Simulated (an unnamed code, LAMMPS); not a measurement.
# Relaxing a frame of liquid Li2CO3 from 1100 K (114 atoms), part 3 of 3

How does a frame of liquid Li2CO3 from 1100 K (114 atoms) relax, and what do bonds, charges and levels look like afterwards?

unnamed code; Kohn-Sham DFT, revPBE, PAW (set soft_2), plane waves.

The cell: 19 C, 57 O and 38 Li. The starting topology of bonds comes from the classical model. Sampling is at Γ alone, for a cell whose shortest periodic width is 11 Å.

So far, density (g/cm³): step 5 (distances and neighbours after relaxation) 1.79.

### 6. Single point at the relaxed geometry

One more single point at the end of the walk gives the fuller output and checks the residual forces.

Input file input.yaml:

```yaml
crystal:
  lattice:
    - [10.9164, 0.0, 0.0]
    - [0.0, 10.9164, 0.0]
    - [0.0, 0.0, 10.9164]
  atoms:
    - { symbol: C, position: [0.76897, 0.11895, 0.24931] }
    - { symbol: O, position: [0.88353, 0.14216, 0.23238] }
    - { symbol: O, position: [0.69773, 0.08185, 0.16255] }
    - { symbol: O, position: [0.72202, 0.131, 0.36074] }
    - { symbol: C, position: [0.79342, 0.68153, 0.66547] }
    - { symbol: O, position: [0.86773, 0.72744, 0.74792] }
    - { symbol: O, position: [0.68594, 0.7261, 0.64792] }
    - { symbol: O, position: [0.82914, 0.58715, 0.60076] }
    - { symbol: C, position: [0.58357, 0.57663, 0.86995] }
    - { symbol: O, position: [0.69142, 0.61365, 0.90466] }
    - { symbol: O, position: [0.56684, 0.46292, 0.84273] }
    - { symbol: O, position: [0.4922, 0.65539, 0.86428] }
    - { symbol: C, position: [0.57742, 0.34833, 0.55882] }
    - { symbol: O, position: [0.67032, 0.28612, 0.60313] }
    - { symbol: O, position: [0.57156, 0.46469, 0.57296] }
    - { symbol: O, position: [0.4933, 0.28892, 0.49771] }
    - { symbol: C, position: [0.53389, 0.35579, 0.13766] }
    - { symbol: O, position: [0.51692, 0.36207, 0.25595] }
    - { symbol: O, position: [0.46182, 0.29, 0.06954] }
    - { symbol: O, position: [0.6273, 0.41344, 0.09451] }
    - { symbol: C, position: [0.25798, 0.56622, 0.12566] }
    - { symbol: O, position: [0.23372, 0.50719, 0.02343] }
    - { symbol: O, position: [0.16573, 0.59526, 0.19691] }
    - { symbol: O, position: [0.3669, 0.60029, 0.15318] }
    - { symbol: C, position: [0.06162, 0.80461, 0.45977] }
    - { symbol: O, position: [0.09631, 0.90223, 0.40405] }
    - { symbol: O, position: [0.97523, 0.73515, 0.41665] }
    - { symbol: O, position: [0.11464, 0.77254, 0.56233] }
    - { symbol: C, position: [0.1716, 0.24619, 0.25175] }
    - { symbol: O, position: [0.23926, 0.33778, 0.28221] }
    - { symbol: O, position: [0.13608, 0.23416, 0.13806] }
    - { symbol: O, position: [0.13811, 0.16639, 0.33372] }
    - { symbol: C, position: [0.21184, 0.83614, 0.90503] }
    - { symbol: O, position: [0.18444, 0.9501, 0.91313] }
    - { symbol: O, position: [0.28676, 0.78747, 0.98631] }
    - { symbol: O, position: [0.16958, 0.76396, 0.82007] }
    - { symbol: C, position: [0.87831, 0.41584, 0.38004] }
    - { symbol: O, position: [0.91145, 0.34133, 0.46999] }
    - { symbol: O, position: [0.96088, 0.47875, 0.32311] }
    - { symbol: O, position: [0.7637, 0.42261, 0.35238] }
    - { symbol: C, position: [0.3681, 0.92866, 0.26675] }
    - { symbol: O, position: [0.36705, 0.83419, 0.33892] }
    - { symbol: O, position: [0.27513, 0.94498, 0.19135] }
    - { symbol: O, position: [0.45648, 0.00621, 0.26707] }
    - { symbol: C, position: [0.93417, 0.76736, 0.06779] }
    - { symbol: O, position: [0.85581, 0.83887, 0.01807] }
    - { symbol: O, position: [0.994, 0.80237, 0.16691] }
    - { symbol: O, position: [0.95468, 0.65814, 0.02519] }
    - { symbol: C, position: [0.92529, 0.05867, 0.64482] }
    - { symbol: O, position: [0.9643, 0.10272, 0.54147] }
    - { symbol: O, position: [0.00426, 0.00666, 0.71773] }
    - { symbol: O, position: [0.81123, 0.06959, 0.67415] }
    - { symbol: C, position: [0.92494, 0.32259, 0.86388] }
    - { symbol: O, position: [0.93049, 0.34077, 0.74771] }
    - { symbol: O, position: [0.90838, 0.41656, 0.93848] }
    - { symbol: O, position: [0.93204, 0.21246, 0.91124] }
    - { symbol: C, position: [0.2523, 0.53165, 0.54768] }
    - { symbol: O, position: [0.30051, 0.56405, 0.65142] }
    - { symbol: O, position: [0.31228, 0.53943, 0.44513] }
    - { symbol: O, position: [0.13912, 0.49106, 0.54308] }
    - { symbol: C, position: [0.26497, 0.25561, 0.77013] }
    - { symbol: O, position: [0.3775, 0.29357, 0.75508] }
    - { symbol: O, position: [0.2198, 0.23799, 0.8772] }
    - { symbol: O, position: [0.20003, 0.23125, 0.67149] }
    - { symbol: C, position: [0.58692, 0.04188, 0.91534] }
    - { symbol: O, position: [0.61769, 0.14597, 0.86411] }
    - { symbol: O, position: [0.48752, 0.03089, 0.97768] }
    - { symbol: O, position: [0.66453, 0.95142, 0.90613] }
    - { symbol: C, position: [0.63786, 0.75426, 0.26396] }
    - { symbol: O, position: [0.71148, 0.83581, 0.31232] }
    - { symbol: O, position: [0.6007, 0.76937, 0.15292] }
    - { symbol: O, position: [0.60299, 0.65915, 0.32857] }
    - { symbol: C, position: [0.40369, 0.96121, 0.61842] }
    - { symbol: O, position: [0.31167, 0.01814, 0.56611] }
    - { symbol: O, position: [0.50066, 0.02054, 0.64545] }
    - { symbol: O, position: [0.39375, 0.8435, 0.63792] }
    - { symbol: Li, position: [0.63351, 0.28688, 0.36217] }
    - { symbol: Li, position: [0.80697, 0.40787, 0.62785] }
    [... 30 atom lines left out ...]
    - { symbol: Li, position: [0.5012, 0.28681, 0.89056] }
    - { symbol: Li, position: [0.00242, 0.63828, 0.25591] }
    - { symbol: Li, position: [0.18813, 0.78623, 0.15459] }
    - { symbol: Li, position: [0.79824, 0.18826, 0.51966] }
    - { symbol: Li, position: [0.53543, 0.77929, 0.72233] }
    - { symbol: Li, position: [0.26839, 0.31592, 0.03754] }
kpoints:
  mp_grid: { grid: [1, 1, 1] }
hamiltonian:
  xc: revpbe
scf:
  occupations: { method: gaussian, width: 0.025 }
output:
  forces: true
  stress: true
  populations: true
  dos:
    method: { smearing: { sigma: 0.1 } }
    de: 0.1
    projected: { site_lists: { C: [C], Li: [Li], O: [O] } }
  eigenvalues: true
  write_density: true
  write_potential: true
  volumetric_format: npy
```

Command:

```sh
$ dft run input.yaml --threads 4 --pin off --max-ram 8192MiB --backend cpu --events-out ev --progress --plain --runs-dir out
```

Numbers of over 12 decimals in the logs are rounded to 6 here.

Output:

```text
[...]
Crystal: 114 atoms, lattice volume = 1300.883 Å³
Basis set: ecut = 420 eV, 25413 PW (Γ), exchange–correlation on 150×150×150 points (8 copies of the dense FFT grid, shifted against one another)
Bands: 380, of which v1, the nominal top of the filled ones, is band 266 counted from 1 (265 counted from 0)
Symmetry: 1 space group operations
[...]
k-points: 1
[...]
SCF iter   1: F=—  HF=-45071.413461 eV  |F-HF|=—  |Δ(HF+E_count)|=         —  Δρ=3.63e-3  dr2=1.81e-1  ethr=1.77e-3  ⟨swp⟩=6.0  Hψ=1599  notcnv=0  defer=35
[...]
SCF iter   9: F=-45071.402254 eV  HF=-45071.402254 eV  |F-HF|=5.04e-8  |Δ(HF+E_count)|=   1.21e-7  Δρ=2.45e-6  dr2=6.69e-8  ethr=1.88e-11  ⟨swp⟩=17.0  Hψ=3370  notcnv=0
SCF 1 converged in 9 iterations: F = -45071.402254 eV  dr2 = 6.69e-8
[...]
SCF converged after 9 iterations
Free energy (F): -45071.402254 eV
[...]
Internal energy: -45071.402254 eV  (E = F + TS)
E sigma→0 (E₀):  -45071.402254 eV
Fermi energy:    4.191421 eV
[...]
--- Forces (eV/Å), atoms counted from 1 ---
  atom   1  C     -0.00331565    -0.00209405    -0.00434934
  atom   2  O      0.00263681     0.00081827    -0.00132574
  atom   3  O      0.00169250    -0.00004275     0.00092567
  atom   4  O     -0.00245350     0.00061531     0.00296315
  atom   5  C      0.00158163     0.00025140     0.00311813
  atom   6  O     -0.00159979    -0.00008880    -0.00024145
  atom   7  O     -0.00147741     0.00149255    -0.00032259
  atom   8  O     -0.00007040    -0.00075877    -0.00086555
  atom   9  C      0.00448687     0.00212436     0.00137659
  atom  10  O     -0.00322555    -0.00069943    -0.00215324
  atom  11  O     -0.00090113    -0.00078169    -0.00021483
  atom  12  O     -0.00083539    -0.00081401    -0.00084118
  atom  13  C     -0.00351679     0.00152532     0.00059521
  atom  14  O      0.00156513    -0.00071855     0.00058976
[...]
atom 113  Li    -0.00007089     0.00051702     0.00037470
  atom 114  Li    -0.00012121    -0.00055664     0.00075645
  max |Σ_I F_I| component: 1.77e-4 eV/Å
--- Stress (GPa, compression-positive) ---
       -0.303567      -0.502256       0.012162
       -0.502258       0.353246       0.419430
        0.012158       0.419426       1.172713
  P = ⅓ Tr σ = 0.4075 GPa (4.075 kbar)
--- Band table (eV) ---
[...]
--- Löwdin populations: 114 sites ---
  site symbol       q [e]
     0      C      3.3307
     1      O      6.6313
     2      O      6.6309
[...]
113     Li      2.2275
  spilling = 0.009369 (of n_electrons = 532.000000)
```

The job ended after 52 s (4 threads of AMD EPYC 7571, shared host; peak memory 1.7 GiB; 3.2 min of CPU time).

The run gave:

```
free energy                                      : -45071.4023 eV
free energy per atom                             : -395.3632 eV/atom
SCF cycles                                       : 9
pressure                                         : 0.4075 GPa
r.m.s. force component                           : 0.00173 eV/Å
longest force                                    : 0.00661 eV/Å
Fermi energy                                     : 4.191 eV
gap (highest filled to lowest empty level) : 4.849 eV
spilling of the projection                       : 0.009369
```

Löwdin charges by element and coordination (they lack the spilled electrons, 0.044 e an atom on average):

```csv
element,coordination,atoms,mean charge (e),spread,least,most
C,all,19,0.675,0.0112,0.643,0.692
Li,all,38,0.782,0.01,0.761,0.806
Li,3,4,0.796,0.0063,0.791,0.806
Li,4,30,0.782,0.0086,0.766,0.803
Li,5,4,0.775,0.0109,0.761,0.787
O,all,57,-0.659,0.0269,-0.704,-0.611
O,3,23,-0.638,0.022,-0.684,-0.611
O,4,30,-0.672,0.0191,-0.704,-0.629
O,5,4,-0.689,0.0074,-0.698,-0.678
```

Density of states as counts of states in windows of 1 eV (from the Fermi level), total and the larger projections:

```csv
from (eV),to (eV),total,O p,C p,Li s,O s
-14,-11,0.0,0.0,0.0,0.0,0.0
-11,-10,34.7,19.3,0.2,1.5,9.3
-10,-9,5.0,3.0,0.3,0.2,1.2
-9,-8,90.0,58.9,18.3,1.8,9.8
-8,-7,22.3,13.2,7.9,0.1,0.9
-7,-6,0.0,0.0,0.0,0.0,0.0
-6,-5,11.8,10.9,0.0,0.6,0.1
-5,-4,108.1,103.8,0.3,2.0,0.3
-4,-3,41.4,40.6,0.1,0.2,0.1
-3,-2,28.7,28.3,0.0,0.1,0.0
-2,2,0.0,0.0,0.0,0.0,0.0
2,3,20.1,6.5,9.0,2.5,0.6
3,4,30.4,8.6,10.7,6.4,1.2
4,5,17.5,1.2,0.7,9.1,1.5
```

Between -26 and -14 eV lie 114 more states.

The stored curve holds about 456 of the 532 electrons; the rest, give or take the few that broadening carries across the Fermi level, lie in deeper levels below its range.

The levels nearest the highest filled one (over half full), pooled over k-points and spins:

```csv
level less the highest filled one (eV),occupation
-0.288,2
-0.276,2
-0.225,2
-0.172,2
-0.141,2
0,2
4.85,0
5.12,0
5.16,0
5.23,0
5.25,0
5.27,0
```

Electrostatic potential energy in the ab plane at fractional z = 0.264, with atoms of C and O and Li within 0.2 Å of it. With pseudopotentials it is smooth inside the atoms' cores, unlike the true potential.

Values in eV, 13 rows by 16 columns, each cell a mean:
```
  5  -4  -9   3  -1 -27 -34 -19   1   3   3   6   6   4   4   5
  6   6   5   6   4 -14 -16   4   7   5   3  -6   3  -1  -9   2
  6   6   5   5   6   5   5   7   6 -10 -26 -15   3   1  -4   3
  1   5   6   6   6   6   3   5   5 -14 -31  -4   6   5   4   2
-23   0   4   6   7   4  -2   2   6  -1   0   5   6   6   3 -14
 -3   4   2   5   7   6   5   6   6   3  -5   2   6   7   6   0
  5   5   4   5   7   7   7   7   6  -3 -23  -4   6   7   6  -5
  7   6   5   1   2   7   6  -1 -16   1   2   5   7   7   6   5
  7   5   0 -30 -25   6   7  -7 -31  -3   5   6   7   7   6   7
  6   0 -33 -30  -1   7   7   7   6   5   4   5   6   7   7   6
  6   3 -14  -7   5   7   7   7   6   6   5  -2 -13  -8 -14   4
  6   4   2   5   7   7   7   6   6   6   5 -14 -37 -19 -17   4
  4 -11 -21   1   6   4 -10 -32  -5   4   4   3  -1   4   6   6
```
Columns run along a (10.9 Å; values clipped at the 3rd and 97th percentile), rows up along b (10.9 Å). Atoms in or near the plane, at fractional coordinates: C at (0.77, 0.12), O at (0.52, 0.36), C at (0.17, 0.25), O at (0.24, 0.34), C at (0.37, 0.93), O at (0.46, 0.01), C at (0.64, 0.75), Li at (0.13, 0.01), Li at (0.65, 0.50), Li at (0.00, 0.64).

Valence density in the ab plane at fractional z = 0.264, with atoms of C and O and Li within 0.2 Å of it. It is the smooth field of the valence electrons, not physical close to the nuclei.

Values in e/Å³, 13 rows by 16 columns, each cell a mean:
```
0.0 0.3 0.9 0.3 0.8 1.3 2.0 2.4 0.6 0.1 0.1 0.1 0.1 0.0 0.0 0.0
0.1 0.0 0.0 0.1 0.3 1.0 1.0 0.2 0.1 0.1 0.5 1.3 0.5 0.1 0.5 0.1
0.2 0.0 0.0 0.0 0.1 0.4 0.4 0.1 0.1 0.6 1.4 1.7 0.5 0.1 0.3 0.2
0.1 0.0 0.0 0.0 0.0 0.1 0.1 0.0 0.1 1.0 1.4 0.4 0.1 0.0 0.0 0.1
3.3 0.2 0.4 0.3 0.1 0.1 0.2 0.1 0.2 0.9 0.6 0.1 0.0 0.0 0.0 1.4
0.3 0.2 0.6 0.4 0.1 0.1 0.1 0.0 0.1 0.2 0.6 0.1 0.0 0.0 0.1 0.3
0.4 0.1 0.1 0.1 0.0 0.0 0.0 0.0 0.1 0.3 3.3 0.4 0.1 0.1 0.4 1.2
0.2 0.0 0.1 0.7 0.6 0.1 0.1 0.8 2.5 0.6 0.1 0.2 0.3 0.1 0.2 0.4
0.0 0.1 0.6 3.7 3.3 0.3 0.1 1.6 4.5 1.0 0.1 0.1 0.1 0.0 0.0 0.0
0.0 0.3 1.3 1.7 0.7 0.1 0.0 0.1 0.3 0.1 0.0 0.0 0.0 0.1 0.1 0.0
0.1 0.4 1.3 0.6 0.1 0.0 0.0 0.0 0.0 0.0 0.1 0.4 0.7 1.2 2.1 0.4
0.1 0.2 0.4 0.1 0.0 0.0 0.1 0.3 0.1 0.0 0.2 0.8 1.5 1.7 2.3 0.4
0.0 1.1 3.1 0.1 0.2 0.2 1.5 4.7 1.1 0.1 0.1 0.2 0.3 0.2 0.1 0.0
```
Columns run along a (10.9 Å), rows up along b (10.9 Å). Atoms in or near the plane, at fractional coordinates: C at (0.77, 0.12), O at (0.52, 0.36), C at (0.17, 0.25), O at (0.24, 0.34), C at (0.37, 0.93), O at (0.46, 0.01), C at (0.64, 0.75), Li at (0.13, 0.01), Li at (0.65, 0.50), Li at (0.00, 0.64).

Mean Löwdin charges: C +0.68, Li +0.78, O -0.66 e (they miss 0.94 % of the electrons, so they add up to more than the cell's charge). The largest share in the top eV of filled states is O p (100 % of the projected weight), and in the lowest eV of empty states C p (51 % of the projected weight).

The surroundings of O28, which has 5 bonded neighbours where the commonest count for O is 4, nearest first, numbered as they follow in the input and with coordinates relative to it.

```csv
atom,x,y,z,distance (Å),bonds,Löwdin charge (e)
O28,0.00,0.00,0.00,0.00,5,-0.68
C25,-0.58,0.35,-1.12,1.31,3,0.66
Li84,1.53,-0.39,1.16,1.96,4,0.77
Li93,-1.00,0.59,1.84,2.18,4,0.79
Li85,1.66,1.10,-0.93,2.20,5,0.79
O27,-1.52,-0.41,-1.59,2.24,4,-0.66
O26,-0.20,1.42,-1.73,2.24,3,-0.63
Li99,-1.27,-1.84,-0.24,2.25,4,0.78
O36,0.60,-0.09,2.81,2.88,4,-0.67
C57,1.50,-2.63,-0.16,3.03,3,0.68
```

The column of bonds counts only the pairs O-Li within 2.48 Å, O-C within 1.73 Å; other neighbours, such as metal atoms beside each other in a compound, aren't counted, and periodic images can show an atom twice.

### 7. With magnetization.spin_polarized = true and scf.n_extra_bands = 16

Changed here: magnetization.spin_polarized = true and scf.n_extra_bands = 16.

Input file input.yaml:

```yaml
crystal:
  lattice:
    - [10.9164, 0.0, 0.0]
    - [0.0, 10.9164, 0.0]
    - [0.0, 0.0, 10.9164]
  atoms:
    [... the 114 atom lines of step 3 ...]
kpoints:
  mp_grid: { grid: [1, 1, 1] }
hamiltonian:
  xc: revpbe
scf:
  occupations: { method: gaussian, width: 0.025 }
  n_extra_bands: 16
output:
  forces: true
  stress: true
  populations: intrinsic
  dos:
    method: { smearing: { sigma: 0.15 } }
    de: 0.1
    projected: { site_lists: { C: [C], Li: [Li], O: [O] } }
  eigenvalues: true
magnetization:
  spin_polarized: true
```

Output:

```text
[...]
Crystal: 114 atoms, lattice volume = 1300.883 Å³
Basis set: ecut = 420 eV, 25413 PW (Γ), exchange–correlation on 150×150×150 points (8 copies of the dense FFT grid, shifted against one another)
Bands: 282, of which v1, the nominal top of the filled ones, is band 266 counted from 1 (265 counted from 0)
Symmetry: 1 space group operations
[...]
k-points: 1
[...]
SCF iter   1: F=—  HF=-45065.253594 eV  |F-HF|=—  |Δ(HF+E_count)|=         —  Δρ=4.98e-2 (↑4.98e-2 ↓4.98e-2)  dr2=1.12e2  dr2_m=0.00e0  M=0.000 μB ∫|m|=0.000 μB  β_m=0.30  ethr=3.10e-3  ⟨swp⟩=7.0  Hψ=1313  notcnv=0
[...]
spin=Collinear: Resta preconditioning applied to the charge; magnetization (m = ρ↑ − ρ↓) channel mixes plain (no charge-response kernel on spin).
SCF iter   2: F=—  HF=-45043.491416 eV  |F-HF|=—  |Δ(HF+E_count)|=    2.18e1  Δρ=2.72e-2 (↑2.72e-2 ↓2.72e-2)  dr2=3.45e1  dr2_m=0.00e0  M=0.000 μB ∫|m|=0.000 μB  β_m=0.45  ethr=3.10e-3  ⟨swp⟩=2.0  Hψ=589  notcnv=0  defer=10
[...]
SCF iter  16: F=-45037.764653 eV  HF=-45037.764653 eV  |F-HF|=1.04e-8  |Δ(HF+E_count)|=   2.14e-7  Δρ=8.10e-7 (↑8.10e-7 ↓8.10e-7)  dr2=3.02e-8  dr2_m=0.00e0  M=0.000 μB ∫|m|=0.000 μB  ethr=1.88e-11  ⟨swp⟩=10.0  Hψ=1332  notcnv=0
SCF 1 converged in 16 iterations: F = -45037.764653 eV  dr2 = 3.02e-8
[...]
SCF converged after 16 iterations
Magnetization: 0.0000 μB (266.0000 up, 266.0000 down)
Absolute magnetization: 0.0000 μB (∫|ρ↑−ρ↓|)
[...]
Per-site moments (μB) at R_I (Å): [(0.0, 0.484797), (0.0, 0.506694), (0.0, 0.519171), (0.0, 0.484797), (0.0, 0.495517), (0.0, 0.495517), (0.0, 0.495792), (0.0, 0.527419), [...]
Free energy (F): -45037.764653 eV
[...]
Internal energy: -45037.764653 eV  (E = F + TS)
E sigma→0 (E₀):  -45037.764653 eV
Fermi energy:    4.248890 eV
[...]
--- Forces (eV/Å), atoms counted from 1 ---
  atom   1  C      3.26716457    -0.71273495    -4.97852749
  atom   2  O      4.74471807     2.48709893     1.82034744
  atom   3  O     -0.52999292    -2.01385340    -4.04187703
  atom   4  O     -8.34855768     1.31256788     5.90616118
  atom   5  C      0.97503396    -2.12808776    -1.94938818
  atom   6  O      2.43238169     0.91228441     6.46577588
  atom   7  O     -6.45043326     3.87004247    -3.15709139
  atom   8  O      3.09640558    -1.69962487    -0.61433897
  atom   9  C      1.61620213     9.63882750     0.20861149
  atom  10  O      2.41811506     0.02980202    -0.48966426
  atom  11  O     -4.94062296   -11.02153156     2.78525381
  atom  12  O      1.54088592     1.81232384    -2.49729373
  atom  13  C      3.09804960     2.06867900     1.07064398
  atom  14  O     -0.39176462     0.22669722     0.36241555
[...]
atom 113  Li     0.55362654    -0.43392289     0.25228069
  atom 114  Li    -0.51448179    -0.31765364     0.28259539
  max |Σ_I F_I| component: 5.99e-5 eV/Å
--- Stress (GPa, compression-positive) ---
       14.078116       2.166229      -0.657108
        2.166228       7.773977       1.917078
       -0.657106       1.917075      10.661110
  P = ⅓ Tr σ = 10.8377 GPa (108.377 kbar)
--- Band table (eV) ---
[...]
--- intrinsic populations: 114 sites ---
  site symbol       q [e]    m [muB]
     0      C      3.3941     0.0000
     1      O      6.7319     0.0000
     2      O      6.7615     0.0000
[...]
113     Li      2.2363     0.0000
  spilling = -0.000000 (of n_electrons = 532.000000)
```

Wall time 69 s (4 threads); peak memory 2.2 GiB; 4.3 min of CPU time.

The program notes that spin was on with no starting moments.

Geometry and reference: those of the single point at the start.

Forces differ from those of the single point at the start by 0.011 meV/Å r.m.s., 4.0e-4 % of their size. It took 1.4 times the reference's time (shared host, so rough). The run ended on the unpolarised solution; from a start without moments that doesn't show that none is preferred.

### 8. Summary of results

```
energy change in the relaxation                  : -295.1 meV/atom
r.m.s. displacement                              : 0.884 Å
largest displacement                             : 2.072 Å
free energy per atom                             : -395.3632 eV/atom
pressure                                         : 0.4075 GPa
r.m.s. force component                           : 0.00173 eV/Å
gap (highest filled to lowest empty level) : 4.849 eV
wall time of the 4 DFT runs                      : 21 min
```

In words: Relaxation lowers the energy by 295 meV/atom and moves atoms by 0.88 Å r.m.s.; the r.m.s. force component goes from 2.7 to 0.0017 eV/Å, the pressure goes from 11 to 0.41 GPa, and the gap from 1.81 to 4.85 eV. By the final cutoffs 44 of 207 bonded pairs parted and 46 joined. First to last step the energy falls by 33.638 eV; the largest move, 2.07 Å, is that of Li96. The O-Li bonds change most in mean length: from 2.139 Å (spread 0.168) to 2.040 Å (spread 0.103), and their number from 150 to 152. With the cutoffs above, all C atoms have 3, 79 % of Li atoms have 4 and 53 % of O atoms have 4 bonded neighbours. Between filled and empty levels lie 4.85 eV (at Γ alone); a semilocal functional tends to put such gaps too low. In a disordered cell it changes from sample to sample and from frame to frame.

**Limits.** The network of bonds at the start is that of the classical potential that made the cell; in DFT 44 of its 207 bonded pairs passed out of the cutoffs and 46 came within them.

[Logs are printed without paths, hosts, clocks, repeated set-up lines and the standing remarks that a program may print on its own settings, such as how far it seeks lower states.]

[Hosts, paths, dates, database ids (printed as entryN), source tags and the programs' standing remarks are cut or masked in the printed files.]
